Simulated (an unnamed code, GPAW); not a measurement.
## The basis that the transmission of a Sn chain with a P atom bridging one bond needs

The cell holds 11 atoms: 10 Sn and 1 P. Its edges and angles: a = 9.000 Å, b = 9.000 Å, c = 27.700 Å, α = 90.0°, β = 90.0°, γ = 90.0°. Regions: left lead, 5 atoms (5 Sn); channel, 1 atom (1 P); right lead, 5 atoms (5 Sn). Vacuum lies along a and b. The structure is stacked along c, and the current runs across the ab planes.

```yaml
method: GPAW LCAO, PAW setups; Landauer transmission from Green's functions with principal layers (ASE), zero bias (and 1 further level or step)
program: GPAW 26.7.0
settings_of_one_run: DZP basis, PBE, grid spacing 0.2 Å, smearing width 0.1 eV, energies (-2, 2, 0.05) eV, broadening 0.0001 eV, 1×1×3 SCF mesh, 14 k-points along the leads, period 8.25 Å, temperature 300 K, bias (0.1, 0.2, 0.5, 1, 1.5, 2) V
cost: 7 runs, 3.3 min in all on 2 threads of Arm Neoverse V2, shared host (the runs of this entry)
notes: The geometry was built from estimated bond lengths and not relaxed, so the numbers describe this model structure. The run had no spin polarisation, so a magnetic state, which chains and small molecules with open shells often have, wasn’t tested. Spin-orbit coupling is left out, which matters for the heavy atoms here. The currents use the zero-bias T(E) throughout, which holds only while the bias is small against the distance to the nearest feature.
conductance: 1.43 G₀
transmission_at_the_fermi_level_mean_of_the_spins: 1.43
thermopower: about 0 (under 1.5 μV/K)
```

In the dzp basis the junction conducts 1.43 G₀ at 300 K, with T = 1.43 a spin at the Fermi level; the sz basis reaches that conductance within 10 %. At the Fermi level the three most open eigenchannels pass 0.94, 0.44 and 0.045.

[Logs are printed without paths, hosts, clocks, repeated set-up lines and the standing remarks that a program may print on its own settings, such as how far it seeks lower states.]

[Hosts, paths, dates, database ids (printed as entryN), source tags and the programs' standing remarks are cut or masked in the printed files.]
